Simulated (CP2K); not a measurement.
## Near-edge X-ray absorption of hydrazine by TDDFT

Wanted: line positions and strengths at the N K edge of hydrazine.

Method: linear-response TDDFT with core-valence separation, all-electron GAPW, in CP2K 2026.2.

## Step 1: Set-up

Bond lengths: N1–N2 1.435 Å, N1–H3 1.025 Å, N1–H4 1.024 Å, N2–H5 1.025 Å, N2–H6 1.024 Å. Angles: N1–N2–H5 111.6°, N1–N2–H6 113.2°, H5–N2–H6 106.3°, N2–N1–H3 111.6°, N2–N1–H4 113.2°, H3–N1–H4 106.3°.

## Step 2: Relaxing the start structure

The start structure is a rough guess, built from the bonding pattern.

run.inp reads:

```
&GLOBAL
  PROJECT mol
  RUN_TYPE GEO_OPT
  PRINT_LEVEL LOW
  PREFERRED_DIAG_LIBRARY SCALAPACK
&END GLOBAL
&MOTION
  &GEO_OPT
    OPTIMIZER BFGS
    MAX_ITER 60
    MAX_FORCE 6.0E-4
    MAX_DR 6.0E-3
    RMS_DR 3.0E-3
  &END GEO_OPT
&END MOTION
&FORCE_EVAL
  &DFT
    BASIS_SET_FILE_NAME BASIS_MOLOPT_UZH
    POTENTIAL_FILE_NAME POTENTIAL_UZH
    CHARGE 0
    &MGRID
      CUTOFF 320
      REL_CUTOFF 40
    &END MGRID
    &SCF
      EPS_SCF 1.0E-6
      MAX_SCF 60
    &END SCF
    &XC
      &XC_FUNCTIONAL PBE
      &END XC_FUNCTIONAL
    &END XC
  &END DFT
  &SUBSYS
    &CELL
      ABC 10 10 10
      PERIODIC XYZ
    &END CELL
    &TOPOLOGY
      &CENTER_COORDINATES
      &END CENTER_COORDINATES
    &END TOPOLOGY
    &COORD
      N    -0.698700   -0.136700    0.262600
      N     0.708100    0.143000    0.232200
      H    -1.250300    0.717400    0.391200
      H    -1.042300   -0.574600   -0.596800
      H     1.264700   -0.707800    0.361400
      H     1.018500    0.558700   -0.650600
    &END COORD
    &KIND N
      BASIS_SET TZV2P-MOLOPT-PBE-GTH-q5
      POTENTIAL GTH-PBE-q5
    &END KIND
    &KIND H
      BASIS_SET TZV2P-MOLOPT-PBE-GTH-q1
      POTENTIAL GTH-PBE-q1
    &END KIND
  &END SUBSYS
&END FORCE_EVAL
```

Run with:

```bash
OMP_NUM_THREADS=2 cp2k.psmp -i run.inp -o run.out
```

Numbers of over 12 decimals in the logs are rounded to 6 here.

What it wrote:

```text
 [... set-up and first SCF ...]
    12 DIIS/Diag.  0.98E-06    0.4     0.00000072       -22.2361714685 -9.22E-11
  *** SCF run converged in    12 steps ***
  Electronic density on regular grids:        -14.0000000003       -0.0000000003
  Core density on regular grids:               13.9999999993       -0.0000000007
  Total charge density on r-space grids:       -0.0000000010
  Total charge density g-space grids:          -0.0000000010
  Overlap energy of the core charge distribution:               2.63619e-07
[...]
Total charge density on r-space grids:        0.0000000006
  Total charge density g-space grids:           0.0000000006
  Overlap energy of the core charge distribution:               2.8068e-07
  Self energy of the core charge distribution:                -55.320235
  Core Hamiltonian energy:                                     16.663320
  Hartree energy:                                              22.922520
  Exchange-correlation energy:                                 -6.504056
  Total energy:                                               -22.238451
 ENERGY| Total FORCE_EVAL ( QS ) energy [hartree]            -22.238451
```

It took 59 s on 2 threads of Arm Neoverse V1, shared host; peak memory 0.58 GiB.

The optimisation converged. Bond lengths (Å): N1–N2 1.442, N–H 1.021 to 1.024.

## Step 3: N K edge, PBEh(45%), aug-cc-pVTZ

One atom of each bonding pattern is excited: N1 (bonded to N and 2 H), counted 2 times.

run.inp reads:

```
&GLOBAL
  PROJECT mol
  RUN_TYPE ENERGY
  PRINT_LEVEL LOW
  PREFERRED_DIAG_LIBRARY SCALAPACK
&END GLOBAL
&FORCE_EVAL
  &DFT
    BASIS_SET_FILE_NAME EMSL_BASIS_SETS
    POTENTIAL_FILE_NAME POTENTIAL
    AUTO_BASIS RI_XAS MEDIUM
    CHARGE 0
    &MGRID
      CUTOFF 300
      REL_CUTOFF 50
      NGRIDS 5
    &END MGRID
    &QS
      METHOD GAPW
    &END QS
    &POISSON
      PERIODIC NONE
      PSOLVER WAVELET
    &END POISSON
    &SCF
      SCF_GUESS ATOMIC
      EPS_SCF 1.0E-07
      MAX_SCF 60
    &END SCF
    &XC
      &XC_FUNCTIONAL
        &HYB_GGA_XC_PBEH
          _BETA 0.45
        &END HYB_GGA_XC_PBEH
      &END XC_FUNCTIONAL
      &HF
        FRACTION 0.45
        &MEMORY
          MAX_MEMORY 3000
        &END MEMORY
      &END HF
    &END XC
    &XAS_TDP
      &DONOR_STATES
        DEFINE_EXCITED BY_INDEX
        ATOM_LIST 1
        STATE_TYPES 1s
        N_SEARCH 2
        LOCALIZE
      &END DONOR_STATES
      TAMM_DANCOFF T
      N_EXCITED 30
      GRID N 150 200
      &KERNEL
        RI_REGION 3
        &XC_FUNCTIONAL
          &HYB_GGA_XC_PBEH
            _BETA 0.45
          &END HYB_GGA_XC_PBEH
        &END XC_FUNCTIONAL
        &EXACT_EXCHANGE
          FRACTION 0.45
        &END EXACT_EXCHANGE
      &END KERNEL
    &END XAS_TDP
    &LOCALIZE
    &END LOCALIZE
  &END DFT
  &SUBSYS
    &CELL
      ABC 11 11 11
      PERIODIC NONE
    &END CELL
    &TOPOLOGY
      &CENTER_COORDINATES
      &END CENTER_COORDINATES
    &END TOPOLOGY
    &COORD
      N    -0.697485   -0.184372    0.230278
      N     0.696331    0.185980    0.231458
      H    -1.232344    0.655472    0.454923
      H    -1.008180   -0.506479   -0.690986
      H     1.230366   -0.651764    0.465262
      H     1.011311    0.501164   -0.690935
    &END COORD
    &KIND N
      BASIS_SET aug-cc-pVTZ
      POTENTIAL ALL
    &END KIND
    &KIND H
      BASIS_SET aug-cc-pVTZ
      POTENTIAL ALL
    &END KIND
  &END SUBSYS
&END FORCE_EVAL
```

What it wrote:

```text
[banner, memory and clock lines left out]
 [... set-up lines ...]
 [... banner ...]
 TOTAL NUMBERS AND MAXIMUM NUMBERS
  Total number of            - Atomic kinds:                                   2
                             - Atoms:                                          6
                             - Shell sets:                                    62
                             - Shells:                                        64
                             - Primitive Cartesian functions:                 88
                             - Cartesian basis functions:                    210
                             - Spherical basis functions:                    184
  Maximum angular momentum of the orbital basis functions:                     3
 SCF PARAMETERS         Density guess:                                    ATOMIC
                        max_scf:                                              60
                        max_scf_history:                                       0
                        max_diis:                                              4
                        eps_scf:                                        1.00E-07
                        eps_scf_history:                                0.00E+00
                        eps_diis:                                       1.00E-01
                        eps_eigval:                                     1.00E-05
                        level_shift [a.u.]:                             0.000000
                        Mixing method:                           DIRECT_P_MIXING
                        No outer SCF
 Extrapolation method: initial_guess
 Number of electrons:                                                         18
 Number of occupied orbitals:                                                  9
 Number of molecular orbitals:                                                 9
 Number of orbital functions:                                                184
 Number of independent orbital functions:                                    184
 SCF WAVEFUNCTION OPTIMIZATION
  Step     Update method      Time    Convergence         Total energy    Change
     1 P_Mix/Diag. 0.40E+00    9.3     0.19610614      -112.0521096154 -1.12E+02
     2 P_Mix/Diag. 0.40E+00    1.9     0.11962142      -111.8742274565  1.78E-01
     3 P_Mix/Diag. 0.40E+00    1.9     0.08143805      -111.8126332231  6.16E-02
     4 DIIS/Diag.  0.11E-01    1.9     0.05403492      -111.7936881889  1.89E-02
     5 DIIS/Diag.  0.13E-01    1.9     0.01067459      -111.7916897821  2.00E-03
     6 DIIS/Diag.  0.38E-01    1.9     0.00914051      -111.7900771162  1.61E-03
     7 DIIS/Diag.  0.17E-01    1.9     0.00690396      -111.7916107360 -1.53E-03
     8 DIIS/Diag.  0.70E-03    1.9     0.00038058      -111.7919489308 -3.38E-04
     9 DIIS/Diag.  0.37E-04    1.9     0.00001215      -111.7919494575 -5.27E-07
    10 DIIS/Diag.  0.24E-04    1.9     0.00000866      -111.7919494588 -1.33E-09
    11 DIIS/Diag.  0.43E-05    1.9     0.00000088      -111.7919494591 -3.00E-10
    12 DIIS/Diag.  0.75E-06    1.9     0.00000061      -111.7919494591 -2.00E-11
    13 DIIS/Diag.  0.14E-06    1.9     0.00000006      -111.7919494591 -1.63E-12
  *** SCF run converged in    13 steps ***
  Electronic density on regular grids:        -13.9097041254        4.0902958746
  Core density on regular grids:               18.0000000000       -0.0000000000
  Hard and soft densities (Lebedev):         -100.3295005023      -96.2392064906
  Total Rho_soft + Rho1_hard - Rho1_soft      -17.9999981371
  Total charge density (r-space):               0.0000018629
  Total Rho_soft + Rho0_soft (g-space):         0.0000018230
  Overlap energy of the core charge distribution:               5.66092e-07
  Self energy of the core charge distribution:               -101.241049
  Core Hamiltonian energy:                                    -12.702484
  Hartree energy:                                              34.320910
  Exchange-correlation energy:                                 -3.760201
  Hartree-Fock Exchange energy:                                -6.568661
  GAPW| Exc from hard and soft atomic rho1:                    -4.838753
  GAPW| local Eh = 1 center integrals:                        -17.001711
  Total energy:                                              -111.791949
  !===========================================================================!
  !                              XAS TDP                                      !
  !    Starting TDDFPT driven X-rays absorption spectroscopy calculations     !
  !===========================================================================!
  # Create and initialize the XAS_TDP environment
 LOCALIZE| The spread relative to a set of orbitals is computed
 LOCALIZE| Orbitals to be localized: Those with index between          1 and        2
 LOCALIZE| Spread defined by the Berry phase operator
 LOCALIZE| Optimal unitary transformation generated by Jacobi algorithm
  XAS_TDP| Reference calculation: Restricted Closed-Shell Kohn-Sham
  XAS_TDP| Tamm-Dancoff Approximation (TDA): On
  XAS_TDP| Transition Dipole Representation: VELOCITY
  XAS_TDP| EPS_PGF_XAS: 1.0E-05 (= EPS_PGF_ORB)
  XAS_TDP| EPS_FILTER: 1.0E-10
  XAS_TDP| Radial Grid(s) Info: Kind,  na,  nr
                                   N, 150, 200
  XAS_TDP| RI Region's Radius:  3.00 Ang
  XAS_TDP| XC Kernel Functional(s) used for the kernel:
 [... set-up lines ...]
  XAS_TDP| Exact Exchange Kernel: Yes
  EXACT_EXCHANGE| Scale: 0.450
  EXACT_EXCHANGE| Potential : Coulomb
  EXACT_EXCHANGE| EPS_SCREENING: 1.0E-08
  XAS_TDP| Overlap matrix occupation:  1.00
  # Localizing core orbitals for better identification
    Spread Functional     sum_in -w_i ln(|z_in|^2)    sum_in w_i(1-|z_in|^2)
                          sum_in w_i(1-|z_in|^2)/n
    Initial Spread (Berry) :                 3.8796295196        3.6056397256
                                             1.8028198628
    Localization by iterative Jacobi rotation
    Localization  for spin   1 converged in      1 iterations
    Spread Functional     sum_in -w_i ln(|z_in|^2)    sum_in w_i(1-|z_in|^2)
                          sum_in w_i(1-|z_in|^2)/n
    Total Spread (Berry) :                   0.1418921504        0.1417389714
                                             0.0708694857
  # Diagonalize localized MOs wrt the KS matrix in the subspace of each excited
    atom for better donor state identification.
  # Assign the relevant subset of the    2  lowest energy MOs to excited atoms
                    Associated    Associated        Distance to   MO spread (Ang^2)
  Spin  MO index    atom index     atom kind    MO center (Ang)   -w_i ln(|z_ij|^2)
     1         1             1             N          2.044E-04           1.987E-02
  # Integrating the xc kernel on the atomic grids ...
      Excited atom, natoms in RI_REGION:
                 1                    6
  # Computing the RI 3-center Coulomb integrals ...
  # Computing the RI 3-center Exchange integrals for batch    1(/   1) of 1 atoms of kind: N
  # Start of calculations for donor state of type 1s for atom   1 of kind N
    The following localized MO(s) have been associated with the donor state(s)
    based on the overlap with the components of a minimal STO basis:
                                             Spin   MO index     overlap(sum)
                                                1          1          0.99979
    The next best overlap for spin 1 is 0.00000 for MO with index    1
    Mulliken population analysis retricted to the associated MO(s) yields:
                                                  Spin  MO index     charge
                                                     1         1      1.000
    Calculations done:
    First singlet XAS excitation energy (eV):                397.647910
  !===========================================================================!
  !     End of TDDFPT driven X-rays absorption spectroscopy calculations      !
  !===========================================================================!
 ENERGY| Total FORCE_EVAL ( QS ) energy [hartree]           -111.791949
```

Wall time 39 s (2 threads); peak memory 1.8 GiB.

184 basis functions. The leading line of an atom is its first one with 35 % of the strongest within 2.5 eV of its lowest line over the strength cut. The first lines with a strength over 0.0015, states within 0.01 eV together:

| atom | energy (eV) | states | strength, one atom |
| --- | --- | --- | --- |
| N1 (bonded to N and 2 H), 2 alike | 397.65 | 1 | 0.0113 |
|  | 398.49 | 1 | 0.0163 |
|  | 398.76 | 1 | 0.0274 |
|  | 399.51 | 1 | 0.0037 |
|  | 400.13 | 1 | 0.0300 |
|  | 400.54 | 1 | 0.0064 |
|  | 400.83 | 1 | 0.0144 |

On this uncorrected scale the thresholds (GW2X ionisation energy less its shift, from the run below) lie at N1 400.4 eV; lines above them are discretised continuum.

Broadened with Gaussians of full width 0.5 eV, alike atoms added (oscillator strength per eV; rows of zeros left out):

| E (eV) | sum |
| --- | --- |
| 397.25 | 0.007 |
| 397.50 | 0.033 |
| 397.75 | 0.038 |
| 398.00 | 0.015 |
| 398.25 | 0.038 |
| 398.50 | 0.109 |
| 398.75 | 0.132 |
| 399.00 | 0.060 |
| 399.25 | 0.014 |
| 399.50 | 0.015 |
| 399.75 | 0.029 |
| 400.00 | 0.094 |
| 400.25 | 0.108 |
| 400.50 | 0.066 |
| 400.75 | 0.073 |
| 401.00 | 0.069 |
| 401.25 | 0.042 |
| 401.50 | 0.015 |
| 401.75 | 0.008 |
| 402.00 | 0.010 |
| 402.25 | 0.024 |
| 402.50 | 0.029 |
| 402.75 | 0.010 |
| 403.00 | 0.001 |
| 403.25 | 0.001 |
| 403.50 | 0.007 |
| 403.75 | 0.012 |
| 404.00 | 0.006 |
| 404.25 | 0.004 |
| 404.50 | 0.007 |
| 404.75 | 0.010 |
| 405.00 | 0.030 |
| 405.25 | 0.060 |
| 405.50 | 0.034 |
| 405.75 | 0.016 |
| 406.00 | 0.036 |
| 406.25 | 0.041 |
| 406.50 | 0.042 |
| 406.75 | 0.039 |
| 407.00 | 0.019 |
| 407.25 | 0.006 |
| 407.50 | 0.010 |
| 407.75 | 0.025 |
| 408.00 | 0.023 |
| 408.25 | 0.010 |
| 408.50 | 0.004 |
| 408.75 | 0.003 |
| 409.00 | 0.004 |

## Step 4: GW2X correction, N K edge

Changed: GW2X switched on. The orbitals of the earlier run with this functional and basis are copied in, so most of the SCF is skipped.

run.inp: that of step 3 with these lines changed.

```diff
@@ -25,3 +25,3 @@
     &SCF
-      SCF_GUESS ATOMIC
+      SCF_GUESS RESTART
       EPS_SCF 1.0E-07
@@ -64,2 +64,4 @@
       &END KERNEL
+      &GW2X
+      &END GW2X
     &END XAS_TDP
```

What it wrote:

```text
 [... SCF ...]
 Total energy:                                              -111.791949
 [...]
  # Start of calculations for donor state of type 1s for atom   1 of kind N
    The following localized MO(s) have been associated with the donor state(s)
    based on the overlap with the components of a minimal STO basis:
                                             Spin   MO index     overlap(sum)
                                                1          1          0.99979
    The next best overlap for spin 1 is 0.00000 for MO with index    1
    Mulliken population analysis retricted to the associated MO(s) yields:
                                                  Spin  MO index     charge
                                                     1         1      1.000
    - GW2X correction for donor MO with spin  1 and MO index    1:
                             iteration                convergence (eV)
                                     1                       15.335194
                                     2                        2.972396
                                     3                        0.043675
                                     4                        0.000008
      Final GW2X shift for this donor MO (eV):   4.400902
    Calculations done:
    First singlet XAS excitation energy (eV):                402.048812
    Ionization potentials for XPS (GW2X):                    404.793911
  !===========================================================================!
  !     End of TDDFPT driven X-rays absorption spectroscopy calculations      !
  !===========================================================================!
 ENERGY| Total FORCE_EVAL ( QS ) energy [hartree]           -111.221359
```

It took 17 s on 2 threads; peak memory 2 GiB.

The closing ENERGY line (-111.221 Ha) differs from the SCF total energy (-111.792 Ha); it is printed after the GW2X step and isn't used here.

Against PBEh(45%) in aug-cc-pVTZ, the leading line moves by +4.40 eV, to 402.05 eV.

| atom | GW2X shift (eV) | core ionisation energy (eV) | leading line (eV) | term value (eV) |
| --- | --- | --- | --- | --- |
| N1 | 4.40 | 404.79 | 402.05 | 2.74 |

## Step 5: Another functional, N K edge

Changed: functional from PBEh(45%) to PBEh(60%).

run.inp: that of step 3 with these lines changed.

```diff
@@ -32,3 +32,3 @@
         &HYB_GGA_XC_PBEH
-          _BETA 0.45
+          _BETA 0.60
         &END HYB_GGA_XC_PBEH
@@ -36,3 +36,3 @@
       &HF
-        FRACTION 0.45
+        FRACTION 0.6
         &MEMORY
@@ -57,3 +57,3 @@
           &HYB_GGA_XC_PBEH
-            _BETA 0.45
+            _BETA 0.60
           &END HYB_GGA_XC_PBEH
@@ -61,3 +61,3 @@
         &EXACT_EXCHANGE
-          FRACTION 0.45
+          FRACTION 0.6
         &END EXACT_EXCHANGE
```

What it wrote:

```text
 [... SCF ...]
 Total energy:                                              -111.797394
 [...]
  # Start of calculations for donor state of type 1s for atom   1 of kind N
    The following localized MO(s) have been associated with the donor state(s)
    based on the overlap with the components of a minimal STO basis:
                                             Spin   MO index     overlap(sum)
                                                1          1          0.99946
    The next best overlap for spin 1 is 0.00000 for MO with index    1
    Mulliken population analysis retricted to the associated MO(s) yields:
                                                  Spin  MO index     charge
                                                     1         1      1.000
    Calculations done:
    First singlet XAS excitation energy (eV):                403.156244
  !===========================================================================!
  !     End of TDDFPT driven X-rays absorption spectroscopy calculations      !
  !===========================================================================!
 ENERGY| Total FORCE_EVAL ( QS ) energy [hartree]           -111.797394
```

Elapsed: 39 s, on 2 threads; peak memory 1.8 GiB; 70 s of CPU time.

Against PBEh(45%) in aug-cc-pVTZ, the leading line moves by +5.51 eV, to 403.16 eV; the strength of N1's goes from 0.0113 to 0.0219. The next line of N1 over the strength cut lies 0.58 eV higher, against 0.84.

## Step 6: Another functional, N K edge

Changed: functional from PBEh(45%) to PBE0.

run.inp: that of step 3 with these lines changed.

```diff
@@ -32,3 +32,2 @@
         &HYB_GGA_XC_PBEH
-          _BETA 0.45
         &END HYB_GGA_XC_PBEH
@@ -36,3 +35,3 @@
       &HF
-        FRACTION 0.45
+        FRACTION 0.25
         &MEMORY
@@ -57,3 +56,2 @@
           &HYB_GGA_XC_PBEH
-            _BETA 0.45
           &END HYB_GGA_XC_PBEH
@@ -61,3 +59,3 @@
         &EXACT_EXCHANGE
-          FRACTION 0.45
+          FRACTION 0.25
         &END EXACT_EXCHANGE
```

What it wrote:

```text
 [... SCF ...]
 Total energy:                                              -111.786444
 [...]
  # Start of calculations for donor state of type 1s for atom   1 of kind N
    The following localized MO(s) have been associated with the donor state(s)
    based on the overlap with the components of a minimal STO basis:
                                             Spin   MO index     overlap(sum)
                                                1          1          1.00024
    The next best overlap for spin 1 is 0.00000 for MO with index    1
    Mulliken population analysis retricted to the associated MO(s) yields:
                                                  Spin  MO index     charge
                                                     1         1      1.001
    Calculations done:
    First singlet XAS excitation energy (eV):                390.036593
  !===========================================================================!
  !     End of TDDFPT driven X-rays absorption spectroscopy calculations      !
  !===========================================================================!
 ENERGY| Total FORCE_EVAL ( QS ) energy [hartree]           -111.786444
```

Wall time 37 s (2 threads); peak memory 1.8 GiB.

Against PBEh(45%) in aug-cc-pVTZ, the leading line moves by -7.61 eV, to 390.04 eV; the strength of N1's goes from 0.0113 to 0.0056. The next line of N1 over the strength cut lies 0.75 eV higher, against 0.84.

(Continued in part 2 of 2.)

[Banner, clock and machine lines of the logs are left out without a mark of their own.]

[Logs are printed without paths, hosts, clocks, repeated set-up lines and the standing remarks that a program may print on its own settings, such as how far it seeks lower states.]

[Hosts, paths, dates, database ids (printed as entryN), source tags and the programs' standing remarks are cut or masked in the printed files.]
